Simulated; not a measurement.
# Gaps and decay in MgBr2/CdBr2 stacks

Wanted: band edges and complex bands along the stacking of MgBr2/CdBr2. The crystals are MgBr2 1T layers and CdBr2 1T layers, on a common net of side 3.83 Å (+0.0 % and -4.2 % against typed lattice constants near PBE's). Layer spacings come from each crystal relaxed along the normal on that net, and the joins take the mean spacing. The stacks are then relaxed. The first steps treat the bulk crystals alone.

Program: an electronic-structure code. Level of theory: PBE+D3(BJ) DFT, plane waves, PAW files, in the first sound run; inputs show where later runs differ. Results are calculated unless marked as measured.

This is a report of a sequence of runs, with most program output left out.

The structure was built from a prototype and need not be the compound's stable phase.

### 1. Starting point

It takes space group P-3m1 (No. 164, trigonal). Conventional cell: a = 3.830 Å, b = 3.830 Å, c = 6.260 Å, α = 90.00°, β = 90.00°, γ = 120.00°. Nearest to Br lie 3 Mg at 2.67 Å. Mg has 6 Br at 2.67 Å nearest. Farther neighbours and most contacts between anions are not listed.

### 2. Relaxing along the normal, strain 0, crystal MgBr2 1T layers

The crystal is held to the common net and relaxed along the normal.

The input, input.yaml:

```yaml
crystal:
  lattice:
    - [3.83, 0.0, 0.0]
    - [-1.915, 3.3168772965, 0.0]
    - [0.0, 0.0, 6.26]
  atoms:
    - { symbol: Br, position: [0.3333333333, 0.6666666667, 0.0] }
    - { symbol: Mg, position: [0.0, 0.0, 0.2396166134] }
    - { symbol: Br, position: [0.6666666667, 0.3333333333, 0.4792332268] }
kpoints:
  mp_grid: { grid: [8, 8, 4] }
scf:
  occupations: { method: fixed }
  max_iter: 120
hamiltonian:
  xc: pbe
  dispersion: d3bj
output: {}
relax:
  f_tol: 0.01
  max_steps: 40
  cell: { fix: [a, b, angles] }
```

Command:

```console
$ dft run input.yaml --threads 4 --pin off --max-ram 8192MiB --backend cpu --events-out ev --progress --plain --runs-dir out
```

The job ended after 2.2 s (4 threads of Arm Neoverse V2, shared host; peak memory 0.36 GiB; 7.8 s of CPU time).

Step by step:

| step | energy less that of the first step (eV) | largest force component (eV/Å) | pressure (GPa) | volume (Å³) |
| --- | --- | --- | --- | --- |
| 1 | 0.0000 | 0.0480 | 0.04 | 79.52 |
| 2 | 0.0002 | 0.0591 | -0.30 | 79.49 |
| 3 | -0.0003 | 0.0001 | -0.12 | 79.57 |
| 4* | -0.0004 | 0.0001 | -0.12 | 79.57 |

Relaxation steps marked * repeat the geometry before them on a plane-wave basis chosen anew for their cell, so energy and pressure can jump there. Relaxation step 2 was tried and not accepted.

The run keeps the 12 symmetry operations that it works with, so distortions that break them were not tested.

| conventional cell, symmetrised | before | after | change |
| --- | --- | --- | --- |
| a (Å) | 3.830 | 3.830 | +0.0 % |
| b (Å) | 3.830 | 3.830 | +0.0 % |
| c (Å) | 6.260 | 6.264 | +0.1 % |
| volume (Å³/atom) | 26.51 | 26.52 | +0.1 % |

The relaxed structure:

```xyz
3
Lattice="3.8300 0.0000 0.0000 -1.9150 3.3169 0.0000 0.0000 0.0000 6.2637" Properties=species:S:1:pos:R:3 pbc="T T T"
Br    0.0000    2.2113   -0.0065
Mg    0.0000    0.0000    1.5009
Br    1.9150    1.1056    3.0083
```

This step gave:

| Property | Result |
| --- | --- |
| free energy | -7495.4283 eV |
| Fermi energy | 2.771 eV |
| pressure | -0.1201 GPa |

The cell grew by 0.1 % in volume. From the first step to the last the energy fell by 0.000 eV, across changes of basis, and the largest move was 0.006 Å (Br1 and 1 other atom alike).

### 3. The bulk crystal and its band edges, strain 0, crystal MgBr2 1T layers

This step: PBE DFT, plane waves, PAW files.

The band edges of this cell are searched, off the mesh as well.

The input, input.yaml:

```yaml
crystal:
  lattice:
    - [3.83, 0.0, 0.0]
    - [-1.915, 3.3168772965, 0.0]
    - [0.0, 0.0, 6.2637083993]
  atoms:
    - { symbol: Br, position: [0.3333333333, 0.6666666667, -0.0010351986] }
    - { symbol: Mg, position: [0.0, 0.0, 0.2396166134] }
    - { symbol: Br, position: [0.6666666667, 0.3333333333, 0.4802684254] }
kpoints:
  mp_grid: { grid: [8, 8, 4] }
  band_path: { path: [VBM, CBM], npoints: 24 }
scf:
  occupations: { method: fixed }
  max_iter: 120
hamiltonian:
  xc: pbe
output:
  eigenvalues: true
checkpoint:
  write: MgBr2.run
  compress: false
  write_wavefunctions: false
```

The job ended after 1.6 s (4 threads; peak memory 0.33 GiB; 5.2 s of CPU time).

This step gave:

```
free energy         : -7494.6457 eV
gap on the k-mesh   : 4.334 eV
gap on path         : 4.334 eV, by band count; negative where bands overlap
edge places on path : 0, 0 1/A along the path
```

Levels at VBM (eV): -3.45, -0.58, -0.58, -0.17, -0.17, 0.00, 4.33, 5.92.

The searched edges give 4.33 eV, as on the mesh.

### 4. Relaxing along the normal, strain -0.0425, crystal CdBr2 1T layers

This step: PBE+D3(BJ) DFT, plane waves, PAW files.

System of this step: CdBr2. The structure is trigonal, space group P-3m1 (No. 164). Conventional cell: a = 3.830 Å, b = 3.830 Å, c = 6.270 Å, α = 90.00°, β = 90.00°, γ = 120.00°. Br has 3 Cd at 2.70 Å nearest. Nearest to Cd lie 6 Br at 2.70 Å. Farther neighbours and most contacts between anions are not listed.

The input, input.yaml:

```yaml
crystal:
  lattice:
    - [3.83, 0.0, 0.0]
    - [-1.915, 3.3168772965, 0.0]
    - [0.0, 0.0, 6.27]
  atoms:
    - { symbol: Br, position: [0.3333333333, 0.6666666667, 0.0] }
    - { symbol: Cd, position: [0.0, 0.0, 0.2472089314] }
    - { symbol: Br, position: [0.6666666667, 0.3333333333, 0.4944178628] }
kpoints:
  mp_grid: { grid: [8, 8, 4] }
scf:
  occupations: { method: fixed }
  max_iter: 120
hamiltonian:
  xc: pbe
  dispersion: d3bj
output: {}
relax:
  f_tol: 0.01
  max_steps: 40
  cell: { fix: [a, b, angles] }
```

Elapsed: 4.2 s, on 4 threads; peak memory 0.4 GiB; 15 s of CPU time.

Step by step:

| step | energy less that of the first step (eV) | largest force component (eV/Å) | pressure (GPa) | volume (Å³) |
| --- | --- | --- | --- | --- |
| 1 | 0.0000 | 0.7180 | 5.45 | 79.65 |
| 2 | 0.0191 | 0.7740 | -0.26 | 80.73 |
| 3 | -0.0756 | 0.0115 | 2.09 | 81.51 |
| 4 | -0.0769 | 0.0079 | 1.92 | 82.33 |
| 5 | -0.0770 | 0.0008 | 1.86 | 82.72 |
| 6* | -0.0775 | 0.0009 | 1.86 | 82.72 |

Relaxation steps marked * repeat the geometry before them on a plane-wave basis chosen anew for their cell, so energy and pressure can jump there. Relaxation step 2 was tried and not accepted.

Forces are held to the 12 operations that the run works with; a distortion that breaks them can't arise in this run.

| conventional cell, symmetrised | before | after | change |
| --- | --- | --- | --- |
| a (Å) | 3.830 | 3.830 | +0.0 % |
| b (Å) | 3.830 | 3.830 | +0.0 % |
| c (Å) | 6.270 | 6.512 | +3.9 % |
| volume (Å³/atom) | 26.55 | 27.57 | +3.9 % |

The atoms that moved most (Å, as changes of fractional coordinates times the final cell):

| atom | dx | dy | dz | length |
| --- | --- | --- | --- | --- |
| Br1 | 0.000 | 0.000 | -0.050 | 0.050 |
| Br3 | 0.000 | 0.000 | 0.050 | 0.050 |

Final coordinates:

```xyz
3
Lattice="3.8300 0.0000 0.0000 -1.9150 3.3169 0.0000 0.0000 0.0000 6.5117" Properties=species:S:1:pos:R:3 pbc="T T T"
Br    0.0000    2.2113   -0.0504
Cd    0.0000    0.0000    1.6098
Br    1.9150    1.1056    3.2699
```

This step gave:

- free energy: -13824.1887 eV
- Fermi energy: 4.939 eV
- pressure: 1.859 GPa

The relaxation ends with a largest force component of 8.9e-4 eV/Å.

### 5. The bulk crystal and its band edges, strain -0.0425, crystal CdBr2 1T layers

This step: PBE DFT, plane waves, PAW files.

The band edges of the next crystal.

The input, input.yaml:

```yaml
crystal:
  lattice:
    - [3.83, 0.0, 0.0]
    - [-1.915, 3.3168772965, 0.0]
    - [0.0, 0.0, 6.5117019628]
  atoms:
    - { symbol: Br, position: [0.3333333333, 0.6666666667, -0.0077451044] }
    - { symbol: Cd, position: [0.0, 0.0, 0.2472089314] }
    - { symbol: Br, position: [0.6666666667, 0.3333333333, 0.5021629672] }
kpoints:
  mp_grid: { grid: [8, 8, 4] }
  band_path: { path: [VBM, CBM], npoints: 24 }
scf:
  occupations: { method: fixed }
  max_iter: 120
hamiltonian:
  xc: pbe
output:
  eigenvalues: true
checkpoint:
  write: CdBr2.run
  compress: false
  write_wavefunctions: false
```

It took 2.6 s on 4 threads; peak memory 0.36 GiB.

This step gave:

```yaml
free_energy: -13823.3158 eV
gap_on_the_k_mesh: 2.800 eV
gap_on_path: 2.800 eV, by band count; negative where bands overlap
edge_places_on_path: 0, 0.4825 1/A along the path
```

Electronic bands along the path, in eV, zero at the Fermi level (highest filled level under fixed occupations); v1 is the highest filled band, c1 the lowest empty one:

| point | v4 | v3 | v2 | v1 | c1 | c2 |
| --- | --- | --- | --- | --- | --- | --- |
| VBM | -0.54 | -0.54 | 0.00 | 0.00 | 4.13 | 5.41 |
| halfway | -0.49 | -0.49 | -0.05 | -0.05 | 3.46 | 5.52 |
| CBM | -0.43 | -0.43 | -0.12 | -0.12 | 2.80 | 5.54 |

The searched edges give 2.80 eV, as on the mesh.

### 6. Relaxation, stack MgBr2 9 / CdBr2 3, atomic layers of each crystal 9×3

This step: PBE+D3(BJ) DFT, plane waves, PAW files.

System of this step: MgBr2 (9) / CdBr2 (3). The cell holds 12 atoms: 8 Br, 3 Mg and 1 Cd. Cell: a = 3.830 Å, b = 3.830 Å, c = 25.303 Å, α = 90.0°, β = 90.0°, γ = 120.0°. Regions: 0: MgBr2, 9 atoms (6 Br and 3 Mg); 1: CdBr2, 3 atoms (2 Br and 1 Cd). The structure's axis is c.

The stack is relaxed at a fixed cell, since the spacings at the joins were only estimated. The total length stays as laid.

The input, input.yaml:

```yaml
crystal:
  lattice:
    - [3.83, 0.0, 0.0]
    - [-1.915, 3.3168772965, 0.0]
    - [0.0, 0.0, 25.3028271607]
  atoms:
    - { symbol: Br, position: [0.3333333333, 0.6666666667, 0.0] }
    - { symbol: Mg, position: [0.0, 0.0, 0.0595732946] }
    - { symbol: Br, position: [0.6666666667, 0.3333333333, 0.1191465892] }
    - { symbol: Br, position: [0.3333333333, 0.6666666667, 0.2475497445] }
    - { symbol: Mg, position: [0.0, 0.0, 0.3071230391] }
    - { symbol: Br, position: [0.6666666667, 0.3333333333, 0.3666963337] }
    - { symbol: Br, position: [0.3333333333, 0.6666666667, 0.495099489] }
    - { symbol: Mg, position: [0.0, 0.0, 0.5546727836] }
    - { symbol: Br, position: [0.6666666667, 0.3333333333, 0.6142460782] }
    - { symbol: Br, position: [0.3333333333, 0.6666666667, 0.7415104226] }
    - { symbol: Cd, position: [0.0, 0.0, 0.8071230391] }
    - { symbol: Br, position: [0.6666666667, 0.3333333333, 0.8727356556] }
kpoints:
  mp_grid: { grid: [8, 8, 2] }
scf:
  occupations: { method: fixed }
  max_iter: 120
hamiltonian:
  xc: pbe
  dispersion: d3bj
output:
  eigenvalues: false
  forces: true
relax:
  f_tol: 0.02
  max_steps: 40
```

The job ended after 7.1 s (4 threads; peak memory 0.93 GiB).

No atom moved by 0.005 Å in the relaxation.

This step gave:

```yaml
free_energy: -36310.4724 eV
fermi_energy: 3.491 eV
```

The largest force component on a free atom ends at 0.0018 eV/Å.

### 7. Band edges of the superlattice, atomic layers of each crystal 9×3

This step: PBE DFT, plane waves, PAW files.

The band edges of this cell are searched, off the mesh as well. The next step's energy window follows from its gap.

Changes to input.yaml since step 6:

```diff
@@ -20,2 +20,3 @@
   mp_grid: { grid: [8, 8, 2] }
+  band_path: { path: [VBM, CBM], npoints: 24 }
 scf:
@@ -25,8 +26,7 @@
   xc: pbe
-  dispersion: d3bj
 output:
-  eigenvalues: false
-  forces: true
-relax:
-  f_tol: 0.02
-  max_steps: 40
+  eigenvalues: true
+  write_potential: true
+  write_density: true
+  volumetric_format: npy
+  elf: true
```

Run time: 33 s. Hardware: 4 threads; peak memory 0.97 GiB.

Numbers from this step:

```
free energy         : -36307.2525 eV
gap on the k-mesh   : 3.360 eV
gap on path         : 3.360 eV, by band count; negative where bands overlap
edge places on path : 0, 0.1035 1/A along the path
```

Electronic bands along the path, in eV, zero at the Fermi level (highest filled level under fixed occupations); v1 is the highest filled band, c1 the lowest empty one:

| point | v4 | v3 | v2 | v1 | c1 | c2 | c3 | c4 |
| --- | --- | --- | --- | --- | --- | --- | --- | --- |
| VBM | -0.40 | -0.40 | 0.00 | 0.00 | 3.38 | 4.27 | 4.83 | 5.09 |
| halfway | -0.40 | -0.33 | 0.00 | 0.00 | 3.37 | 4.32 | 4.72 | 5.16 |
| CBM | -0.40 | -0.30 | 0.00 | 0.00 | 3.36 | 4.37 | 4.66 | 5.19 |

ELF in the ca plane at fractional y = 0.000, with atoms of Mg and Cd within 0.2 Å of it. It is the smooth field of the valence electrons, not physical close to the nuclei.

Values, 6 rows by 16 columns, each cell a mean:
```
0.10 0.32 0.13 0.09 0.01 0.04 0.11 0.24 0.19 0.11 0.02 0.02 0.11 0.17 0.27 0.11
0.51 0.10 0.42 0.49 0.08 0.27 0.57 0.18 0.27 0.56 0.18 0.15 0.54 0.32 0.15 0.56
0.73 0.21 0.64 0.75 0.17 0.50 0.77 0.34 0.47 0.78 0.36 0.29 0.77 0.53 0.29 0.77
0.71 0.20 0.62 0.71 0.15 0.46 0.75 0.33 0.45 0.75 0.32 0.27 0.74 0.51 0.28 0.74
0.36 0.12 0.29 0.35 0.05 0.18 0.41 0.15 0.19 0.41 0.11 0.09 0.39 0.22 0.13 0.41
0.08 0.34 0.14 0.05 0.01 0.02 0.06 0.27 0.22 0.06 0.01 0.01 0.06 0.20 0.30 0.06
```
Columns run along c (16.0 Å, from fractional 0.00 to 0.63 of the cell), rows up along a (3.8 Å). Atoms in or near the plane, at fractional coordinates: Mg at (0.06, 0.00), Mg at (0.31, 0.00), Mg at (0.55, 0.00).

Electrostatic potential energy in the ca plane at fractional y = 0.000, with atoms of Mg and Cd within 0.2 Å of it. With pseudopotentials it is smooth inside the atoms' cores, unlike the true potential.

Values in eV, 6 rows by 16 columns, each cell a mean:
```
  2 -37  -5   8  10  10   6 -27 -18   7  10  10   8 -14 -30   5
  5   0   4   8  10   9   6   1   3   7  10  10   7   3   1   6
  5   7   6   6  10   8   4   7   6   5   9   9   5   6   7   5
  5   6   6   6  10   8   5   6   6   5   9   9   6   6   6   5
  5  -7   3   8  10   9   7  -4  -1   7  10  10   8   0  -5   6
  0 -47  -9   8  10  10   5 -35 -25   7  10  10   7 -20 -39   4
```
Columns run along c (16.0 Å, from fractional 0.00 to 0.63 of the cell; values clipped at the 3rd and 97th percentile), rows up along a (3.8 Å). Atoms in or near the plane, at fractional coordinates: Mg at (0.06, 0.00), Mg at (0.31, 0.00), Mg at (0.55, 0.00).

Valence density in the ca plane at fractional y = 0.000, with atoms of Mg and Cd within 0.2 Å of it. It is the smooth field of the valence electrons, not physical close to the nuclei.

Ten steps, logarithmic in the rise over the least value, from '0' (0 e/Å³) to '9' (25 e/Å³), each cell a mean:
```
00278610000000000001687300000000000004885000
00023200000000000000132100000000000001331000
11000001100000000110000011000000001110000011
11100011110000001111000111110000011110000111
21100011111000011111000111110000011111001111
11100011111000001111000111110000011110000111
11000011110000001111000011100000001110000111
00001000000000000000011000000000000000110000
00156410000000000001465200000000000002663000
00389720000000000002798400000000000015996100
```
Columns run along c (16.0 Å, from fractional 0.00 to 0.63 of the cell), rows up along a (3.8 Å). Atoms in or near the plane, at fractional coordinates: Mg at (0.06, 0.00), Mg at (0.31, 0.00), Mg at (0.55, 0.00).

The searched edges give 3.36 eV, as on the mesh.

### 8. Minibands and complex bands along the stacking, atomic layers of each crystal 9×3, gap between the searched band edges 3.35996 eV

This step: PBE DFT, plane waves, PAW files; complex bands by layer matching along the plane's normal.

The whole cell is now the period, so open channels are minibands and Im kz is the decay through the stack.

Changes to input.yaml since step 7:

```diff
@@ -20,3 +20,2 @@
   mp_grid: { grid: [8, 8, 2] }
-  band_path: { path: [VBM, CBM], npoints: 24 }
 scf:
@@ -28,5 +27,6 @@
   eigenvalues: true
-  write_potential: true
-  write_density: true
-  volumetric_format: npy
-  elf: true
+  transmission:
+    leads: [[0, 0]]
+    kpoints: [[0.0, 0.0], [0.5, 0.0]]
+    e_range: [-1.5, 4.86]
+    de: 0.09
```

Run time: 41 s. Hardware: 4 threads; peak memory 0.9 GiB; 68 s of CPU time.

Numbers from this step:

* decay constant at the filling level, zone centre: 0.2688 Å⁻¹
* decay constant at the filling level, slowest listed point: 0.2688 Å⁻¹

Lower lead, k parallel (0, 0); values up to 0.7122 1/Å, a degenerate pair printed once or twice; energies at which all values exceed this have no row. Im kz of the slowest decaying states against energy, zero at the highest filled level on the SCF mesh:

| energy (eV) | decay 1 (Å⁻¹) | decay 2 (Å⁻¹) |
| --- | --- | --- |
| -1.50 | 0.0129 | - |
| -1.32 | 0.708 | - |
| -1.05 | 0.550 | - |
| -0.87 | 0.351 | - |
| -0.60 | 0.241 | - |
| -0.42 | - | - |
| -0.24 | 0.0708 | 0.370 |
| 0.03 | 0.155 | 0.464 |
| 0.21 | 0.185 | 0.612 |
| 0.48 | 0.218 | - |
| 0.66 | 0.234 | - |
| 0.93 | 0.251 | - |
| 1.11 | 0.259 | - |
| 1.29 | 0.264 | - |
| 1.56 | 0.268 | - |
| 1.74 | 0.269 | - |
| 2.01 | 0.265 | - |
| 2.19 | 0.260 | - |
| 2.37 | 0.252 | - |
| 2.64 | 0.235 | - |
| 2.82 | 0.219 | - |
| 3.09 | 0.181 | - |
| 3.27 | 0.129 | - |
| 3.54 | 0.129 | - |
| 3.72 | 0.138 | - |
| 3.90 | 0.129 | - |
| 4.17 | 0.0770 | - |
| 4.35 | 0.708 | - |
| 4.62 | 0.0318 | 0.655 |
| 4.80 | 0.614 | - |

Lower lead, k parallel (0.5, 0); values up to 0.7122 1/Å, a degenerate pair printed once or twice; energies at which all values exceed this have no row. The Im kz of the slowest decaying states by energy, zero at the highest filled level on the SCF mesh:

| energy (eV) | decay 1 (Å⁻¹) | decay 2 (Å⁻¹) | decay 3 (Å⁻¹) | decay 4 (Å⁻¹) |
| --- | --- | --- | --- | --- |
| -1.500 | 0.0189 | 0.258 | - | - |
| -0.960 | 0.0633 | 0.0696 | 0.0836 | - |
| -0.510 | 0.234 | 0.304 | - | - |
| 0.030 | 0.342 | 0.457 | - | - |
| 0.480 | 0.381 | 0.553 | - | - |
| 1.020 | 0.405 | 0.616 | - | - |
| 1.470 | 0.413 | 0.647 | - | - |
| 2.010 | 0.410 | 0.669 | - | - |
| 2.460 | 0.398 | 0.678 | - | - |
| 3.000 | 0.369 | 0.680 | - | - |
| 3.540 | 0.304 | 0.674 | - | - |
| 3.990 | 0.289 | 0.307 | 0.664 | 0.703 |
| 4.530 | 0.247 | 0.259 | 0.605 | 0.646 |

At the listed wavevectors the last open channel is at -0.33 eV and the next at +3.36 eV on the grid. At +1.65 eV, the grid energy nearest the filling level (the middle of the gap on the SCF mesh), the slowest state at the listed wavevectors decays with κ = 0.269 Å⁻¹, its amplitude falling by e over 3.7 Å.

### 9. Relaxing the interfaces, stack MgBr2 6 / CdBr2 6, atomic layers of each crystal 6×6

This step: PBE+D3(BJ) DFT, plane waves, PAW files.

System of this step: MgBr2 (6) / CdBr2 (6). The cell holds 12 atoms: 8 Br, 2 Mg and 2 Cd. Its edges and angles: a = 3.830 Å, b = 3.830 Å, c = 25.551 Å, α = 90.0°, β = 90.0°, γ = 120.0°. Regions: 0: MgBr2, 6 atoms (4 Br and 2 Mg); 1: CdBr2, 6 atoms (4 Br and 2 Cd). The structure's axis is c.

The input, input.yaml:

```yaml
crystal:
  lattice:
    - [3.83, 0.0, 0.0]
    - [-1.915, 3.3168772965, 0.0]
    - [0.0, 0.0, 25.5508207242]
  atoms:
    - { symbol: Br, position: [0.3333333333, 0.6666666667, 0.0] }
    - { symbol: Mg, position: [0.0, 0.0, 0.0589950825] }
    - { symbol: Br, position: [0.6666666667, 0.3333333333, 0.117990165] }
    - { symbol: Br, position: [0.3333333333, 0.6666666667, 0.2451470529] }
    - { symbol: Mg, position: [0.0, 0.0, 0.3041421354] }
    - { symbol: Br, position: [0.6666666667, 0.3333333333, 0.3631372178] }
    - { symbol: Br, position: [0.3333333333, 0.6666666667, 0.489166348] }
    - { symbol: Cd, position: [0.0, 0.0, 0.5541421354] }
    - { symbol: Br, position: [0.6666666667, 0.3333333333, 0.6191179228] }
    - { symbol: Br, position: [0.3333333333, 0.6666666667, 0.7440192951] }
    - { symbol: Cd, position: [0.0, 0.0, 0.8089950825] }
    - { symbol: Br, position: [0.6666666667, 0.3333333333, 0.8739708699] }
kpoints:
  mp_grid: { grid: [8, 8, 2] }
scf:
  occupations: { method: fixed }
  max_iter: 120
hamiltonian:
  xc: pbe
  dispersion: d3bj
output:
  eigenvalues: false
  forces: true
relax:
  f_tol: 0.02
  max_steps: 40
```

Elapsed: 6.4 s, on 4 threads; peak memory 0.95 GiB.

Hardly anything moved in the relaxation; the energy changed by under 0.2 meV an atom.

Numbers from this step:

| Item | Value |
| --- | --- |
| free energy | -42639.2328 eV |
| Fermi energy | 3.993 eV |

The largest force component on a free atom ends at 0.0017 eV/Å.

(Part 1 of 2 ends here.)

[Logs are printed without paths, hosts, clocks, repeated set-up lines and the standing remarks that a program may print on its own settings, such as how far it seeks lower states.]

[Hosts, paths, dates, database ids (printed as entryN), source tags and the programs' standing remarks are cut or masked in the printed files.]
